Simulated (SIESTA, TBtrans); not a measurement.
# Transport through 9 atomic layers of CdS(001), S-terminated, between Au(100) leads (relaxed at zero bias, lead layers held), part 2 of 3

Aim: how much does the transmission of 9 atomic layers of CdS(001), S-terminated, between Au(100) leads (relaxed at zero bias, lead layers held) hang on the level of theory, and what does each level cost? The current runs along the third cell vector; the first and last atoms are layers of the leads.

SIESTA 5.4.2 and TBtrans 5.4.2; PBE, numerical atomic orbitals (DZP), PseudoDojo norm-conserving files converted to PSML; other levels are named step by step (the session's first sound run).

So far. Step 2 (Relaxation with the leads held): The path lists 7 of the run's 8 geometries; the energy of the last one is missing from the table. From the first geometry to the last the energy changes by -1.17 eV. Step 3 (Bulk run of the lead): SIESTA lists orbital radii in bohr. The longest on the lead's atoms, 6.13 bohr, is 3.24 Å, so two such orbitals overlap up to 6.49 Å; the nearest atoms of layers two apart are 10.63 Å apart.

**4. The junction at zero bias, case PBE, DZP, periodic**

This step: PBE, numerical atomic orbitals (DZP), PseudoDojo norm-conserving files converted to PSML; periodic run of the junction (SIESTA 5.4.2).

System of this step: 9 atomic layers of CdS(001), S-terminated, between Au(100) leads as built, then relaxed. The cell holds 35 atoms: 26 Au, 5 S and 4 Cd. Cell: a = 4.170 Å, b = 4.170 Å, c = 39.699 Å, α = 90.0°, β = 90.0°, γ = 90.0°. Regions: left electrode layer, 8 atoms (8 Au); scattering region, 19 atoms (10 Au, 5 S and 4 Cd); right electrode layer, 8 atoms (8 Au). The structure's axis is c.

The junction runs as a periodic cell, and its Hamiltonian is saved for the transmission.

Contents of DEV.fdf:

```
SystemLabel DEV
NumberOfAtoms 35
NumberOfSpecies 3
%block ChemicalSpeciesLabel
  1 79 Au
  2 16 S
  3 48 Cd
%endblock ChemicalSpeciesLabel
LatticeConstant 1.0 Ang
%block LatticeVectors
  4.170000 0.000000 0.000000
  0.000000 4.170000 0.000000
  0.000000 0.000000 39.699320
%endblock LatticeVectors
AtomicCoordinatesFormat Ang
%block AtomicCoordinatesAndAtomicSpecies
  0.000000 0.000000 1.042500 1
  2.085000 2.085000 1.042500 1
  2.085000 0.000000 3.127500 1
  0.000000 2.085000 3.127500 1
  0.000000 0.000000 5.212500 1
  2.085000 2.085000 5.212500 1
  2.085000 0.000000 7.297500 1
  0.000000 2.085000 7.297500 1
  0.000000 -0.000000 9.289878 1
  2.085000 2.085000 9.285734 1
  2.085000 0.000000 11.208807 1
  -0.000000 2.085000 11.416201 1
  -0.000000 -0.000000 13.065156 2
  2.085000 -0.000000 14.509382 3
  2.085000 2.085000 15.929906 2
  -0.000000 2.085000 17.365670 3
  0.000000 0.000000 18.808236 2
  2.085000 -0.000000 20.250332 3
  2.085000 2.085000 21.685344 2
  -0.000000 2.085000 23.103678 3
  0.000000 0.000000 24.546305 2
  2.085000 -0.000000 26.198106 1
  -0.000000 2.085000 26.405115 1
  -0.000000 -0.000000 28.341040 1
  2.085000 2.085000 28.343666 1
  2.085000 -0.000000 30.371847 1
  -0.000000 2.085000 30.370747 1
  0.000000 0.000000 32.401820 1
  2.085000 2.085000 32.401820 1
  2.085000 0.000000 34.486820 1
  0.000000 2.085000 34.486820 1
  0.000000 0.000000 36.571820 1
  2.085000 2.085000 36.571820 1
  2.085000 0.000000 38.656820 1
  0.000000 2.085000 38.656820 1
%endblock AtomicCoordinatesAndAtomicSpecies
XC.Functional GGA
XC.Authors PBE
PAO.BasisSize DZP
PAO.EnergyShift 0.01 Ry
PAO.SplitNorm 0.15
Mesh.Cutoff 300 Ry
ElectronicTemperature 300 K
Spin non-polarized
MaxSCFIterations 200
SCF.MustConverge true
SCF.DM.Tolerance 0.0001
SCF.H.Tolerance 0.001 eV
SCF.Mixer.Method Pulay
SCF.Mixer.Weight 0.05
SCF.Mixer.History 10
WriteMullikenPop 1
%block kgrid.MonkhorstPack
  6 0 0 0.0
  0 6 0 0.0
  0 0 2 0.0
%endblock kgrid.MonkhorstPack
%block TS.Elecs
  Left
  Right
%endblock TS.Elecs
%block TS.Elec.Left
  HS ELEC.TSHS
  DM-init bulk
  chemical-potential Left
  semi-inf-direction -A3
  electrode-position 1
  bulk true
  Eta 0.0001 eV
  Out-of-core true
  tbt.Out-of-core false
%endblock TS.Elec.Left
%block TS.Elec.Right
  HS ELEC.TSHS
  DM-init bulk
  chemical-potential Right
  semi-inf-direction +A3
  electrode-position end -1
  bulk true
  Eta 0.0001 eV
  Out-of-core true
  tbt.Out-of-core false
%endblock TS.Elec.Right
%block TS.ChemPots
  Left
  Right
%endblock TS.ChemPots
%block TS.ChemPot.Left
  mu V/2
  contour.eq
    begin
      C-Left
      T-Left
    end
%endblock TS.ChemPot.Left
%block TS.Contour.C-Left
  part circle
  from -130.0 eV + V/2 to -10 kT + V/2
  points 40
  method g-legendre
%endblock TS.Contour.C-Left
%block TS.Contour.T-Left
  part tail
  from prev to inf
  points 10
  method g-fermi
%endblock TS.Contour.T-Left
%block TS.ChemPot.Right
  mu -V/2
  contour.eq
    begin
      C-Right
      T-Right
    end
%endblock TS.ChemPot.Right
%block TS.Contour.C-Right
  part circle
  from -130.0 eV - V/2 to -10 kT - V/2
  points 40
  method g-legendre
%endblock TS.Contour.C-Right
%block TS.Contour.T-Right
  part tail
  from prev to inf
  points 10
  method g-fermi
%endblock TS.Contour.T-Right
TS.Elecs.Neglect.Principal true
TS.Contours.Eq.Pole 2.5 eV
%block TS.Contours.nEq
  neq
%endblock TS.Contours.nEq
%block TS.Contour.nEq.neq
  part line
  from -|V|/2 - 5 kT to |V|/2 + 5 kT
  delta 0.02 eV
  method mid-rule
%endblock TS.Contour.nEq.neq
Diag.ParallelOverK true
SaveElectrostaticPotential true
DM.UseSaveDM true
SolutionMethod diagon
TS.HS.Save true
```

The run is started by

```
$ OMP_NUM_THREADS=1 mpirun -n 4 siesta DEV.fdf > periodic.scf0.out
```

What it wrote:

```text
[set-up: chosen lines alone; mixer, timer, moment and ruler lines and repeats of a warning are left out throughout]
                           *  WELCOME TO SIESTA  *
reinit: Reading from file DEV.fdf
reinit: System Label: DEV
Semicore shell(s) with  8 electrons included in the valence for Au
Semicore shell(s) with  8 electrons included in the valence for Cd
# WARNING: This information might be incomplete!
siesta: System type = bulk
initatomlists: Number of atoms, orbitals, and projectors:     35   635   812
redata: Spin configuration                          = none
redata: Mesh Cutoff                                 =   300.0000 Ry
redata: Max. number of SCF Iter                     =      200
Total number of electrons:   604.000000
siesta: k-grid: Number of k-points = 46
Attempting to read DM from file... Failed...
InitMesh: MESH = 48 x 48 x 432 = 995328
InitMesh: Mesh cutoff (required, used) =   300.000   327.268 Ry
[...]
iscf     Eharris(eV)        E_KS(eV)     FreeEng(eV)     dDmax    Ef(eV) dHmax(eV)
   scf:    1  -123921.439537  -124895.451326  -124895.473387  1.797401  0.196144133.060326
   scf:    2   -91117.743798  -115101.066539  -115101.117139  7.206981 -0.066263657.418578
   scf:    3  -123687.185136  -125253.911092  -125253.944938  7.375253 -0.411636 70.064321
   scf:    4  -125256.684391  -125291.479068  -125291.504075  0.279568 -0.542055 53.958273
   scf:    5  -125338.170816  -125331.076422  -125331.104289  0.149543 -0.587058 24.807961
   scf:    6  -125395.442078  -125374.337390  -125374.358085  0.298917 -1.245174 13.979860
   scf:    7  -125394.707052  -125388.412329  -125388.429341  0.213943 -1.792092 17.856148
   scf:    8  -125400.896448  -125399.053189  -125399.062915  0.198658 -1.993420  3.092811
   scf:    9  -125399.064653  -125399.180582  -125399.191141  0.040564 -2.021356  3.597612
   scf:   10  -125399.860876  -125399.596665  -125399.607518  0.027911 -2.004367  1.978081
   scf:   11  -125398.839342  -125399.535592  -125399.547792  0.070246 -1.994996  2.445463
   scf:   12  -125399.384363  -125399.715925  -125399.727068  0.037481 -2.010071  1.296337
   scf:   13  -125399.737387  -125399.774390  -125399.785857  0.018774 -2.032910  0.723383
   scf:   14  -125399.758618  -125399.779651  -125399.791046  0.012747 -2.037957  0.574184
   scf:   15  -125399.795933  -125399.790202  -125399.801666  0.004055 -2.046062  0.197940
   scf:   16  -125399.778183  -125399.788627  -125399.800194  0.004991 -2.059535  0.368570
   scf:   17  -125399.794293  -125399.793263  -125399.804822  0.003677 -2.063366  0.045744
   scf:   18  -125399.793829  -125399.793614  -125399.805166  0.001282 -2.065845  0.035550
   scf:   19  -125399.793970  -125399.793815  -125399.805357  0.000768 -2.068971  0.012233
   scf:   20  -125399.793895  -125399.793858  -125399.805394  0.000320 -2.069779  0.007285
   scf:   21  -125399.793871  -125399.793865  -125399.805401  0.000088 -2.070118  0.006396
   scf:   22  -125399.793885  -125399.793875  -125399.805411  0.000125 -2.070571  0.005102
   scf:   23  -125399.793898  -125399.793888  -125399.805421  0.000270 -2.070942  0.002769
   scf:   24  -125399.793894  -125399.793891  -125399.805423  0.000075 -2.071021  0.001983
   scf:   25  -125399.793900  -125399.793896  -125399.805425  0.000114 -2.071230  0.001176
   scf:   26  -125399.793897  -125399.793897  -125399.805425  0.000029 -2.071446  0.000647
SCF Convergence by DM+H criterion
max |DM_out - DM_in|         :     0.0000291006
max |H_out - H_in|      (eV) :     0.0006469848
SCF cycle converged after 26 iterations
[...]
siesta: E_KS(eV) =          -125399.7939
[...]
Max    0.466736    constrained
[...]
siesta: Final energy (eV):
siesta:  Band Struct. =  -19658.340531
siesta:       Kinetic =   37297.120772
siesta:       Hartree =  146424.648728
siesta:         Edftu =       0.000000
siesta:       Eso     =       0.000000
siesta:    Ext. field =       0.000000
siesta:         Exch. =  -20238.905092
siesta:         Corr. =   -1253.307888
siesta:     Bulk bias =       0.000000
siesta:   Exch.-corr. =  -21492.212980
siesta:  Ion-electron = -333872.132111
siesta:       Ion-ion =   46242.781695
siesta:       Ekinion =       0.000000
siesta: D3 dispersion =       0.000000
siesta:         Total = -125399.793897
siesta:         Fermi =      -2.071446
[...]
WARNING: BASIS_ENTHALPY and BASIS_HARRIS_ENTHALPY files are deprecated. They will be removed in future releases.
[...]
Job completed
Job completed
```

It took 9.4 min on 4 MPI ranks of Arm Neoverse N1, shared host; peak memory 1.3 GiB.

Numbers from this step:

| Quantity | Value |
| --- | --- |
| free energy | -125399.8054 eV |
| Fermi energy | -2.071 eV |
| orbitals | 635 |
| lead step | -0.02911 eV |

This run is periodic; the leads' self-energies come in only at the next step. Counted from each run's Fermi level, the end layer's on-site energies lie 0.029 eV from those of the bulk electrode, a small step on average.

**5. Transmission at zero bias, case PBE, DZP, periodic**

This step: PBE, numerical atomic orbitals (DZP), PseudoDojo norm-conserving files converted to PSML; Hamiltonian of the periodic cell between leads' self-energies (TBtrans 5.4.2).

With the Hamiltonian fixed, the transmission follows on an energy grid along the real axis; no further self-consistency is needed.

Contents of TBT.fdf:

```
TS.Voltage 0 eV
TBT.HS DEV.TSHS
%block TBT.k
  12 0 0 0.0
  0 12 0 0.0
  0 0 1 0.0
%endblock TBT.k
%block TBT.Contour.line
  from -1.02 eV to 1.02 eV
  delta 0.04 eV
  method mid-rule
%endblock TBT.Contour.line
TBT.T.Bulk true
TBT.DOS.Gf true
TBT.T.Eig 0
TBT.Elecs.Eta 0.0001 eV
%include DEV.fdf
```

The run is started by

```
$ OMP_NUM_THREADS=1 mpirun -n 4 tbtrans TBT.fdf > periodic.tbt0.out
```

What it wrote:

```text
[set-up: chosen lines alone; mixer, timer, moment and ruler lines and repeats of a warning are left out throughout]
                           *  WELCOME TO TBtrans  *
reinit: Reading from file TBT.fdf
reinit: System Label: DEV
tbt: Number of transport k-points = 74
tbt: Electronic temperature (reference)             =  300.0000 K
tbt: No applied bias
tbt:           >> Electrodes <<
tbt: >> Left
tbt:   Chemical shift                               =    0.000000 eV
tbt:   Electronic temperature                       =  300.000000 K
tbt:   Electrode self-energy imaginary Eta          =  0.1000E-03 eV
tbt: >> Right
tbt:   Chemical shift                               =    0.000000 eV
tbt:   Electronic temperature                       =  300.000000 K
tbt:   Electrode self-energy imaginary Eta          =  0.1000E-03 eV
ts:              >> TBtrans contour <<
 Left principal cell is perfect!
 Right principal cell is perfect!
Region (19): [A]-device
  [ 9 -- 27 ]
  [ 1 -- 8 ]
  [ 9 -- 14 ]
  [ 28 -- 35 ]
  [ 22 -- 27 ]
Region (4): [TRI] device region
tbt: [memory] sum of electrode and sparse: 9.267 MB
tbt: Estimated file size of DEV.TBT.nc: 9.194 MB
[...]
Currents (ensure entire Fermi function window):
Left -> Right, V [V] / I [A]:  0.00000     V /  0.00000     A
Left -> Right, V [V] / P [W]:  0.00000     V /  0.00000     W
```

The job ended after 9.9 min (4 MPI ranks; peak memory 0.22 GiB).

This step gave:

| Quantity | Value |
| --- | --- |
| transmission at the Fermi level | 0.004239 |
| open channels of the lead | 1.923 |
| conductance | 0.004258 G₀ |
| conductance per area | 1.90e12 S/m² |
| thermopower | -4.094 μV/K |

One spin. Transmission against energy, zero at the Fermi level:

energy (eV), transmission and a bar:
```
   -1.000     0.0101 ####
   -0.920     0.0339 #####################
   -0.880     0.0370 #######################
   -0.800     0.0381 ########################
   -0.720     0.0119 #####
   -0.640     0.0071 ##
   -0.600     0.0064 ##
   -0.520     0.0062 ##
   -0.440     0.0049 #
   -0.360     0.0045 
   -0.320     0.0043 
   -0.240     0.0041 
   -0.160     0.0041 
   -0.120     0.0041 
   -0.040     0.0042 
    0.000     0.0042 
    0.040     0.0043 
    0.120     0.0046 
    0.160     0.0048 #
    0.240     0.0053 #
    0.320     0.0060 #
    0.360     0.0064 ##
    0.440     0.0076 ##
    0.520     0.0091 ####
    0.600     0.0114 #####
    0.640     0.0130 ######
    0.720     0.0178 ##########
    0.800     0.0240 ##############
    0.880     0.0319 ###################
    0.920     0.0364 ######################
    1.000     0.0473 ##############################
```

At the mean Fermi level; k in fractions of b1, b2. Transmission by k, the first 40 of 74 rows:

```csv
k1,k2,weight,t
-0.4167,0,0.01389,0.007823
-0.3333,0,0.01389,0.007766
-0.25,0,0.01389,0.005729
-0.1667,0,0.01389,0.01077
-0.08333,0,0.01389,0.04603
0,0,0.006944,0.152
0.5,0,0.006944,0.007402
-0.4167,0.08333,0.01389,0.002754
-0.3333,0.08333,0.01389,0.002886
-0.25,0.08333,0.01389,0.002507
-0.1667,0.08333,0.01389,9.65e-4
-0.08333,0.08333,0.01389,0.01029
0,0.08333,0.01389,0.04579
0.08333,0.08333,0.01389,0.01029
0.1667,0.08333,0.01389,9.65e-4
0.25,0.08333,0.01389,0.002507
0.3333,0.08333,0.01389,0.002886
0.4167,0.08333,0.01389,0.002754
0.5,0.08333,0.01389,0.002788
-0.4167,0.1667,0.01389,7.58e-5
-0.3333,0.1667,0.01389,1.25e-4
-0.25,0.1667,0.01389,2.02e-4
-0.1667,0.1667,0.01389,1.83e-4
-0.08333,0.1667,0.01389,0.001002
0,0.1667,0.01389,0.01075
0.08333,0.1667,0.01389,0.001002
0.1667,0.1667,0.01389,1.83e-4
0.25,0.1667,0.01389,2.02e-4
0.3333,0.1667,0.01389,1.25e-4
0.4167,0.1667,0.01389,7.58e-5
0.5,0.1667,0.01389,7.81e-5
-0.4167,0.25,0.01389,3.56e-5
-0.3333,0.25,0.01389,3.33e-5
-0.25,0.25,0.01389,2.25e-5
-0.1667,0.25,0.01389,2.02e-4
-0.08333,0.25,0.01389,0.002437
0,0.25,0.01389,0.005693
0.08333,0.25,0.01389,0.002437
0.1667,0.25,0.01389,2.02e-4
0.25,0.25,0.01389,2.25e-5
```

Mulliken DOS an atom, one spin over height of the atomic layer and energy from the Fermi level.

Ten even steps from '_' (0.006 states/eV) to '@' (0.451 states/eV), each cell a mean:
```
::::....__________....::::--
::::....__________....::::::
::::....__________....::::::
::::..______________..::::::
::::..______________..::::--
::::..______________..::::--
::::::______________..::::--
--::::______________::::::--
::::::______________::::::--
::::::______________::::::::
::::::______________::::::--
::::::______________::::::--
--::::______________::::::--
--::::______________::::----
::::::______________::::::::
::::--______________--::::::
::==##______________%%==::--
--++%%______________%%==::::
--++@@__..______..__%%==::::
--==**__..______..__##==::::
--**@@__..______..__@@**----
--++##__..______..__##++----
```
Columns: height of the atomic layer (Å) from 9.29 to 30.4 (not evenly spaced); rows upwards: energy from the Fermi level (eV) from -1 to 1.

One spin. Table of open channels of the lead by energy, zero at the Fermi level:

energy (eV), open channels of the lead and a bar from the least value:
```
   -1.000       1.62 ###
   -0.920       1.62 ###
   -0.880       1.56 
   -0.800       1.62 ###
   -0.720       1.67 ######
   -0.640       1.70 #######
   -0.600       1.70 #######
   -0.520       1.76 ##########
   -0.440       1.78 ###########
   -0.360       1.78 ###########
   -0.320       1.76 ##########
   -0.240       1.81 #############
   -0.160       1.81 #############
   -0.120       1.87 ################
   -0.040       1.92 ###################
    0.000       1.92 ###################
    0.040       1.92 ###################
    0.120       1.87 ################
    0.160       1.92 ###################
    0.240       1.92 ###################
    0.320       1.98 #####################
    0.360       1.98 #####################
    0.440       1.98 #####################
    0.520       1.92 ###################
    0.600       1.98 #####################
    0.640       1.98 #####################
    0.720       2.01 #######################
    0.800       2.06 ##########################
    0.880       2.06 ##########################
    0.920       2.06 ##########################
    1.000       2.15 ##############################
```

One spin; device region. Table of density of states, device by energy, zero at the Fermi level; read off at these points:

```csv
energy (eV),"density of states, device (states/eV)"
-1.000,2.71
-0.960,2.91
-0.880,3.52
-0.840,2.91
-0.800,2.68
-0.720,3.48
-0.680,2.08
-0.640,2.92
-0.560,3.02
-0.520,2.90
-0.440,1.79
-0.400,1.80
-0.360,1.65
-0.280,1.80
-0.240,1.78
-0.200,1.73
-0.120,1.75
-0.080,1.74
-0.040,1.72
0.000,1.71
0.040,1.74
0.080,1.54
0.120,1.53
0.200,1.57
0.240,1.59
0.280,1.64
0.360,1.71
0.400,1.66
0.440,1.58
0.520,1.59
0.560,1.61
0.640,1.60
0.680,1.60
0.720,1.60
0.800,1.61
0.840,1.65
0.880,1.67
0.960,1.85
1.000,1.80
```

The conductance is 0.00426 G0. The thermopower is negative, since T(E) rises through the Fermi level. By hand: With G0 = 2e²/h = 77.48 µS, G = 0.00426 × 77.48 µS = 0.330 µS, a resistance of 3.03 MΩ a cell. Mott's formula S = −(π²k²T/3e) d ln T/dE has the factor 7.33 µV/K × eV at 300 K; T(−0.05 eV) = 0.004143 and T(+0.05 eV) = 0.004378 give a slope of 0.553 per eV and S ≈ -4.05 µV/K, against -4.09 from the full integral. Per area that is a resistance of 0.527 Ω µm². The largest transmission lies at normal incidence, 0.15.

[end of part 2 of 3]

[Logs are printed without paths, hosts, clocks, repeated set-up lines and the standing remarks that a program may print on its own settings, such as how far it seeks lower states.]

[Hosts, paths, dates, database ids (printed as entryN), source tags and the programs' standing remarks are cut or masked in the printed files.]

[The hand estimate by Mott's formula is printed only where it lies within 25 % of the full integral.]
